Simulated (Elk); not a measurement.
# Polar Kerr effect of Mn3Pd

How strongly does Mn3Pd turn reflected light?

Method: PBE; all-electron APW+lo, Dirac cores, scalar-relativistic bands with second-variational spin-orbit coupling, in Elk 11.2.3 (patched build).

**1. Starting point**

Symmetry: Pm-3m, No. 221, cubic system. The conventional cell has a = 3.856 Å, b = 3.856 Å, c = 3.856 Å, α = 90.00°, β = 90.00°, γ = 90.00°. Nearest to Mn lie 8 Mn at 2.73 Å and 4 Pd at 2.73 Å. Nearest to Pd lie 12 Mn at 2.73 Å. invented: Ni3Pt (Pm-3m) with Pd for Pt, Mn for Ni. Farther neighbours are not listed.

The cell is a made-up one and need not be a known phase.

**2. Self-consistent run**

In a ferromagnet the Kerr effect comes from exchange splitting and spin–orbit coupling together. The parallel order is imposed here; no other order was tried.

In this input [001] lies along z, the axis of the moments and of the light.

Moments are seeded by fields in the spheres (the last three columns under atoms), set against the wanted direction and reduced each loop.

File elk.in:

```
tasks
  0
  15
  33
  73

xctype
  20

rgkmax
  7.0

nempty
  14

swidth
  0.003

reducebf
  0.5

epsengy
  1e-05

maxscl
  100

lmaxi
  3

vkloff
  0.500000 0.500000 0.500000

lmaxapw
  10

lmaxo
  8

spincore
  .true.

spinpol
  .true.

spinorb
  .true.

cmagz
  .true.

sppath
  './'

avec
  7.28764376194 0.00000000000 0.00000000000
  0.00000000000 7.28764376194 0.00000000000
  0.00000000000 0.00000000000 7.28764376194

atoms
  2
  'Mn.in'
  3
  0.5000000000 0.0000000000 0.5000000000   0.000000 0.000000 -0.105000
  0.0000000000 0.5000000000 0.5000000000   0.000000 0.000000 -0.105000
  0.5000000000 0.5000000000 0.0000000000   0.000000 0.000000 -0.105000
  'Pd.in'
  1
  0.0000000000 0.0000000000 0.0000000000   0.000000 0.000000 0.000000

ngridk
  6 6 6

plot3d
  0 0 0
  1 0 0
  0 1 0
  0 0 1
  20 20 20
```

Launch:

```
$ OMP_NUM_THREADS=4 elk
```

Numbers of over 12 decimals in the logs are rounded to 6 here.

What it wrote:

```text
Warning(chksvso): spin-orbit splittings by the second variation are low [figures from our tests cut]: local-orbitals by j (lorbdm 7 and 8, zora) mend levels alone

--- INFO.OUT ---
┌─────────────────────────┐
│ Elk code version 11.2.3 │
└─────────────────────────┘

All units are atomic (Hartree, Bohr, etc.)

┌─────────────────────────────────────────────────┐
│ Ground-state run starting from atomic densities │
└─────────────────────────────────────────────────┘

Lattice vectors :
   7.287643762       0.000000000       0.000000000
   0.000000000       7.287643762       0.000000000
   0.000000000       0.000000000       7.287643762

Species : 1 (Mn)
 parameters loaded from : Mn.in
 name : manganese
 nuclear charge    :   -25.00000000
 electronic charge :    25.00000000
 atomic mass :    100145.9370
 muffin-tin radius :    2.400000000
 number of radial points in muffin-tin :    993
 inner part over the whole radius :   0.9953723401E-02
 number on inner part of muffin-tin    :    700
 approximate nuclear radius :   0.7074591925E-04
 number of mesh points to nuclear radius :    330
 atomic positions (lattice), magnetic fields (Cartesian) :
  1 :   0.50000000  0.00000000  0.50000000    0.00000000  0.00000000 -0.10500000
  2 :   0.00000000  0.50000000  0.50000000    0.00000000  0.00000000 -0.10500000
  3 :   0.50000000  0.50000000  0.00000000    0.00000000  0.00000000 -0.10500000

Species : 2 (Pd)
 parameters loaded from : Pd.in
 name : palladium
 nuclear charge    :   -46.00000000
 electronic charge :    46.00000000
 atomic mass :    193991.7927
 muffin-tin radius :    2.600000000
 number of radial points in muffin-tin :    993
 inner part over the whole radius :   0.9945321312E-02
 number on inner part of muffin-tin    :    707
 approximate nuclear radius :   0.8586907259E-04
 number of mesh points to nuclear radius :    353
 atomic positions (lattice), magnetic fields (Cartesian) :
  1 :   0.00000000  0.00000000  0.00000000    0.00000000  0.00000000  0.00000000

Total number of atoms per unit cell :    4
Total muffin-tin volume :    247.3396840
 ratio of muffin-tin to unit cell volume :   0.6390464054

Spin treatment :
 spin-polarised
 spin-orbit coupling
 spin-polarised core states
 global magnetic field (Cartesian) :    0.000000000       0.000000000       0.000000000
 collinear magnetisation in z-direction

Number of Bravais lattice symmetries :   48
Number of crystal symmetries         :    8
Crystal has inversion symmetry
Real symmetric eigensolver will be used

k-point grid :      6     6     6
k-point offset :   0.5000000000      0.5000000000      0.5000000000
k-point set is reduced with full crystal symmetry group
Total number of k-points :       27

Muffin-tin radius times maximum |G+k| :    7.000000000
 using average radius
Maximum |G+k| for APW functions       :    2.857142857
Maximum (1/2)|G+k|²                   :    4.081632653
Maximum |G| for potential and density :    12.00000000
Constant for pseudocharge density :    8
 order of it for each species :   15  15
 order of it for pair densities of each species (exact exchange by exxq0 0: 17) :    9  11
Radial integration step length :    1

G-vector grid sizes :     28    28    28
Number of G-vectors :    11123

Maximum angular momentum used for
 APW functions            :   10
 outer part of muffin-tin :    8
 inner part of muffin-tin :    3

Number of empty states         :     56
Total number of valence states :    176
Total number of core states    :     58

Third-order local-orbitals added for an l without core states : T
Total number of local-orbitals :     87

Exchange-correlation functional :     20     0     0
 Perdew-Burke-Ernzerhof, Phys. Rev. Lett. 77, 3865 (1996)
 gradient requirement :    1
 generalised gradient approximation (GGA)

Smearing type :    3
 Fermi-Dirac
Smearing width :   0.3000000000E-02
Effective electronic temperature (K) :    947.3250744

Mixing type :    3
 Broyden mixing, J. Phys. A: Math. Gen. 17, L317 (1984)

Kohn-Sham potential initialised from atomic data

┌──────────────────────────────┐
│ Self-consistent loop started │
└──────────────────────────────┘

┌─────────────────┐
│ Loop number : 1 │
└─────────────────┘

Energies :
 Fermi                       :     0.180846
 sum of occupied eigenvalues :     -5045.0933261044
 electron kinetic            :      8770.9373095022
 core electron kinetic       :      8260.9604510812
 Coulomb                     :     -16986.563959319
 Coulomb potential           :     -13467.245600582
 nuclear-nuclear             :     -1202.5497629455
 electron-nuclear            :     -18141.500619862
 Hartree                     :      2357.4864234890
 Madelung                    :     -10252.941159027
 xc potential                :     -348.53023642490
 xc effective B-field        :    -0.177166
 external B-field            :      0.000000
 exchange                    :     -294.44499327218
 correlation                 :     -5.880401
 electron entropic           :    -0.52342346814872E-02
 total energy                :     -8515.9572786151
 (external B-field energy excluded from total)

Density of states at Fermi energy :    174.8886898
 (states/Hartree/unit cell)

Estimated indirect band gap :   0.6710125825E-03
 from k-point 9 to k-point 19
Estimated direct band gap   :   0.7213742382E-03
 at k-point 19

Charges :
 core                        :    58.00000000
 valence                     :    63.00000000
 interstitial                :    5.022389695
 muffin-tins (core leakage)
  species : 1 (Mn)
   atom 1                    :    25.38183865     ( -0.2246774642E-06)
   atom 2                    :    25.38183865     ( -0.2246774642E-06)
   atom 3                    :    25.38238874     ( -0.2246774642E-06)
  species : 2 (Pd)
   atom 1                    :    39.83154425     ( -0.6893303919E-06)
 total in muffin-tins        :    115.9776103
 total calculated charge     :    120.9997949
 total charge                :    121.0000000
 error                       :   0.2051060820E-03

Moments :
 interstitial                :  -0.2710703646
 muffin-tins
  species : 1 (Mn)
   atom 1                    :    1.671363541
   atom 2                    :    1.671363541
   atom 3                    :    1.670708950
  species : 2 (Pd)
   atom 1                    :  -0.7558439184
 total in muffin-tins        :    4.257592114
 total moment                :    3.986521749

[... earlier loops left out ...]

┌──────────────────┐
│ Loop number : 33 │
└──────────────────┘

Energies :
 Fermi                       :     0.277495
 sum of occupied eigenvalues :     -5037.3858771844
 electron kinetic            :      8789.9990584110
 core electron kinetic       :      8260.2678099427
 Coulomb                     :     -17011.713943997
 Coulomb potential           :     -13435.517086032
 nuclear-nuclear             :     -1202.5497629455
 electron-nuclear            :     -18225.028051463
 Hartree                     :      2415.8638704120
 Madelung                    :     -10293.955400981
 xc potential                :     -391.19836429175
 xc effective B-field        :    -0.669485
 external B-field            :      0.000000
 exchange                    :     -295.39845625609
 correlation                 :     -5.852072
 electron entropic           :    -0.43628671268851E-02
 total energy                :     -8522.9697769621
 (external B-field energy excluded from total)

Density of states at Fermi energy :    144.6443065
 (states/Hartree/unit cell)

Estimated indirect band gap :   0.4458317023E-03
 from k-point 10 to k-point 1
Estimated direct band gap   :   0.2372409668E-02
 at k-point 18

Charges :
 core                        :    58.00000000
 valence                     :    63.00000000
 interstitial                :    4.339610980
 muffin-tins (core leakage)
  species : 1 (Mn)
   atom 1                    :    23.79026456     ( -0.2246773665E-06)
   atom 2                    :    23.79026456     ( -0.2246773665E-06)
   atom 3                    :    23.79020805     ( -0.2246776862E-06)
  species : 2 (Pd)
   atom 1                    :    45.28965185     ( -0.6897196130E-06)
 total in muffin-tins        :    116.6603890
 total calculated charge     :    120.9998130
 total charge                :    121.0000000
 error                       :   0.1869635897E-03

Moments :
 interstitial                :   0.2452893630
 muffin-tins
  species : 1 (Mn)
   atom 1                    :    3.442188308
   atom 2                    :    3.442188308
   atom 3                    :    3.442143252
  species : 2 (Pd)
   atom 1                    :   0.2903452399
 total in muffin-tins        :    10.61686511
 total moment                :    10.86215447

┌──────────────────────────────┐
│ Self-consistent loop stopped │
└──────────────────────────────┘

Wrote STATE.OUT
```

It took 9.6 min on 4 threads of Arm Neoverse V1, shared host; peak memory 0.59 GiB.

Spin moment in the muffin-tin sphere by atom:

```csv
atom,spin moment in the muffin-tin sphere (μB)
Mn1,3.44
Mn2,3.44
Mn3,3.44
Pd4,0.29
```

Numbers from this step:

* density of states at the Fermi level: 5.316 states/eV/cell
* moment between the spheres: 0.2453 μB
* magnetization: 10.86 μB
* final state: ferromagnetic

After 33 cycles the largest moment stands at 3.44 μB.

Orbital moment <L> in the sphere by atom:

```csv
atom,x (μB),y (μB),z (μB),size
Mn1,0.0000,0.0000,0.0067,0.0067
Mn2,0.0000,0.0000,0.0067,0.0067
Mn3,0.0000,0.0000,-0.0036,0.0036
Pd4,0.0000,0.0000,0.0271,0.0271
```

**3. States and momentum matrix elements on a finer mesh**

Optical spectra need more k points than the density, so the states are solved once on a finer mesh in the saved potential.

File elk.in:

```
tasks
  1
  120

xctype
  20

rgkmax
  7.0

nempty
  14

swidth
  0.003

reducebf
  0.5

epsengy
  1e-05

maxscl
  1

lmaxi
  3

vkloff
  0.500000 0.500000 0.500000

lmaxapw
  10

lmaxo
  8

spincore
  .true.

spinpol
  .true.

spinorb
  .true.

cmagz
  .true.

sppath
  './'

avec
  7.28764376194 0.00000000000 0.00000000000
  0.00000000000 7.28764376194 0.00000000000
  0.00000000000 0.00000000000 7.28764376194

atoms
  2
  'Mn.in'
  3
  0.5000000000 0.0000000000 0.5000000000   0.000000 0.000000 -0.000105
  0.0000000000 0.5000000000 0.5000000000   0.000000 0.000000 -0.000105
  0.5000000000 0.5000000000 0.0000000000   0.000000 0.000000 -0.000105
  'Pd.in'
  1
  0.0000000000 0.0000000000 0.0000000000   0.000000 0.000000 0.000000

ngridk
  10 10 10
```

Launch:

```
$ OMP_NUM_THREADS=4 elk
```

What it wrote:

```text
Warning(chksvso): spin-orbit splittings by the second variation are low [figures from our tests cut]: local-orbitals by j (lorbdm 7 and 8, zora) mend levels alone

--- INFO.OUT ---
┌─────────────────────────┐
│ Elk code version 11.2.3 │
└─────────────────────────┘

All units are atomic (Hartree, Bohr, etc.)

┌──────────────────────────────────────────┐
│ Ground-state run resuming from STATE.OUT │
└──────────────────────────────────────────┘

Lattice vectors :
   7.287643762       0.000000000       0.000000000
   0.000000000       7.287643762       0.000000000
   0.000000000       0.000000000       7.287643762

Species : 1 (Mn)
 muffin-tin radius :    2.400000000
 atomic positions (lattice), magnetic fields (Cartesian) :
  1 :   0.50000000  0.00000000  0.50000000    0.00000000  0.00000000  0.00000000
  2 :   0.00000000  0.50000000  0.50000000    0.00000000  0.00000000  0.00000000
  3 :   0.50000000  0.50000000  0.00000000    0.00000000  0.00000000  0.00000000

Species : 2 (Pd)
 muffin-tin radius :    2.600000000
 atomic positions (lattice), magnetic fields (Cartesian) :
  1 :   0.00000000  0.00000000  0.00000000    0.00000000  0.00000000  0.00000000

Total number of atoms per unit cell :    4
Total muffin-tin volume :    247.3396840
 ratio of muffin-tin to unit cell volume :   0.6390464054

Spin treatment :
 spin-polarised
 spin-orbit coupling
 spin-polarised core states
 global magnetic field (Cartesian) :    0.000000000       0.000000000       0.000000000
 collinear magnetisation in z-direction

Number of Bravais lattice symmetries :   48
Number of crystal symmetries         :    8
Crystal has inversion symmetry
Real symmetric eigensolver will be used

k-point grid :     10    10    10
[...]
Coulomb                     :     -17011.818236902
 Coulomb potential           :     -13435.425309072
 nuclear-nuclear             :     -1202.5497629455
 electron-nuclear            :     -18225.341755558
 Hartree                     :      2416.0732816021
 Madelung                    :     -10294.105582366
 xc potential                :     -391.40561101452
 xc effective B-field        :    -0.680080
 external B-field            :      0.000000
 exchange                    :     -295.41597616808
 correlation                 :     -5.851322
 electron entropic           :    -0.45509161111862E-02
 total energy                :     -8522.9697131402
 (external B-field energy excluded from total)

Density of states at Fermi energy :    153.6443591
 (states/Hartree/unit cell)

Estimated indirect band gap :   0.4604882782E-03
 from k-point 100 to k-point 108
Estimated direct band gap   :   0.1596131070E-02
 at k-point 73

Charges :
 core                        :    58.00000000
 valence                     :    63.00000000
 interstitial                :    4.333989423
 muffin-tins (core leakage)
  species : 1 (Mn)
   atom 1                    :    23.79124545     ( -0.2246773612E-06)
   atom 2                    :    23.79124545     ( -0.2246773612E-06)
   atom 3                    :    23.79109937     ( -0.2246774642E-06)
  species : 2 (Pd)
   atom 1                    :    45.29242031     ( -0.6897202063E-06)
 total in muffin-tins        :    116.6660106
 total calculated charge     :    120.9998197
 total charge                :    121.0000000
 error                       :   0.1803015936E-03

Moments :
 interstitial                :   0.2664281777
 muffin-tins
  species : 1 (Mn)
   atom 1                    :    3.472813280
   atom 2                    :    3.472813280
   atom 3                    :    3.472858557
  species : 2 (Pd)
   atom 1                    :   0.3102611720
 total in muffin-tins        :    10.72874629
 total moment                :    10.99517447

┌──────────────────────────────┐
│ Self-consistent loop stopped │
└──────────────────────────────┘
```

It took 2.6 min on 4 threads; peak memory 0.78 GiB; 10 min of CPU time.

This step gave:

| Property | Result |
| --- | --- |
| magnetization | 11.00 μB |
| largest moment | 3.473 μB |

**4. Optics with a broadening of 0.11 eV**

The broadening stands for the lifetime of the excited states; it lowers and widens the peaks.

Changes to elk.in since step 3:

```diff
@@ -1,4 +1,4 @@
 tasks
-  1
-  120
+  121
+  122
 
@@ -14,3 +14,3 @@
 swidth
-  0.003
+  0.004
 
@@ -23,3 +23,3 @@
 maxscl
-  1
+  100
 
@@ -49,2 +49,5 @@
 
+intraband
+  .true.
+
 sppath
@@ -70 +73,10 @@
   10 10 10
+
+wplot
+  240 100 0
+  0.00000 0.30000
+
+optcomp
+  1 1
+  1 2
+  3 3
```

Launch:

```
$ OMP_NUM_THREADS=4 elk
```

What it wrote:

```text
┌─────────────────────────────────┐
│ Elk code version 11.2.3 started │
└─────────────────────────────────┘

Info(readinput): the functional depends on the density's gradient
 muffin-tin radial points multiplied by    2.00000
 (not where nrmtscf is given)

┌────────────────────┐
│ Current task : 121 │
└────────────────────┘

Info(dielectric):
 dielectric tensor written to EPSILON_ij.OUT
 optical conductivity written to SIGMA_ij.OUT
 plasma frequency written to PLASMA_ij.OUT
 for components
  i = 1, j = 1
  i = 1, j = 2
  i = 3, j = 3

┌────────────────────┐
│ Current task : 122 │
└────────────────────┘

Warning(chksvso): spin-orbit splittings by the second variation are low [figures from our tests cut]: local-orbitals by j (lorbdm 7 and 8, zora) mend levels alone

Info(dielectric):
 dielectric tensor written to EPSILON_ij.OUT
 optical conductivity written to SIGMA_ij.OUT
 plasma frequency written to PLASMA_ij.OUT
 for components
  i = 1, j = 1
  i = 1, j = 2

Info(moke):
 complex Kerr angle in degrees written to KERR.OUT

┌──────────────────┐
│ Elk code stopped │
└──────────────────┘
```

Run time: 76 s. Hardware: 4 threads; peak memory 0.06 GiB.

Intraband term included. The polar Kerr angle by photon energy; values in degrees:

```csv
photon energy (eV),rotation,ellipticity
0.0,0,0
0.2,-0.0214,-0.0321
0.4,-0.0178,-0.134
0.6,0.152,-0.145
0.8,0.0849,-0.110
1.0,0.207,-0.161
1.2,0.236,-0.0925
1.4,0.164,-0.00339
1.6,0.139,-0.125
1.8,0.290,-0.0866
2.0,0.248,-0.00255
2.2,0.244,-0.0629
2.4,0.352,0.109
2.6,0.205,0.0655
2.8,0.301,0.0154
3.0,0.299,0.190
3.2,0.190,0.240
3.4,0.0736,0.250
3.6,0.00741,0.104
3.8,0.00889,0.0283
4.0,0.136,0.0795
4.2,-0.0540,0.0439
4.4,0.113,-0.118
4.6,0.138,-0.0457
4.8,0.188,-0.0192
5.0,0.213,0.0387
5.2,0.0279,0.0665
5.4,-0.102,-0.214
5.6,0.492,-0.415
5.8,0.584,-0.124
6.0,0.613,0.161
6.2,0.544,0.369
6.4,0.472,0.369
6.6,0.286,0.533
6.8,-0.0415,0.583
7.0,-0.262,0.318
7.2,-0.0365,0.187
7.4,0.0708,0.195
7.6,-0.0590,0.206
7.8,-0.116,0.102
8.0,-0.118,0.0632
```

Intraband term included. The optical conductivity by photon energy:

```csv
photon energy (eV),Re sigma xx (S/cm),Im sigma xx (S/cm),Re sigma xy (S/cm),Im sigma xy (S/cm),Re sigma zz (S/cm),Im sigma zz (S/cm)
0.0,40693,0,-159,0,41198,0
0.5,5694,7019,-248,-277,5695,6986
1.0,4996,3777,-90.6,-172,4981,3783
1.5,4476,3972,-4.79,-76.0,4482,3955
2.0,4081,1628,-19.1,-73.4,4079,1617
2.5,4701,1617,13.4,-89.1,4687,1611
3.0,6032,2569,56.4,-151,6047,2522
3.5,4626,2649,55.5,-2.61,4612,2654
4.0,4102,2361,17.2,-33.4,4094,2364
4.5,3978,2254,-9.58,-34.2,3991,2255
5.0,4324,1965,-1.58,-46.5,4336,1950
5.5,4526,2550,-118,-14.6,4519,2524
6.0,3958,3114,51.9,-122,3955,3087
6.5,3438,2664,98.8,-47.6,3437,2649
7.0,2615,2853,25.9,44.8,2611,2853
7.5,3391,2049,31.2,4.96,3393,2052
8.0,2907,2271,5.99,13.5,2912,2263
```

(Continued in part 2 of 2.)

[Logs and program files are shortened in this print: banners, set-up blocks, solver, clock and traceback lines can be left out without a mark of their own.]

[Logs are printed without paths, hosts, clocks, repeated set-up lines and the standing remarks that a program may print on its own settings, such as how far it seeks lower states.]

[Hosts, paths, dates, database ids (printed as entryN), source tags and the programs' standing remarks are cut or masked in the printed files.]

[Where a cell is said to come from a database of computed structures, the database is the Materials Project.]
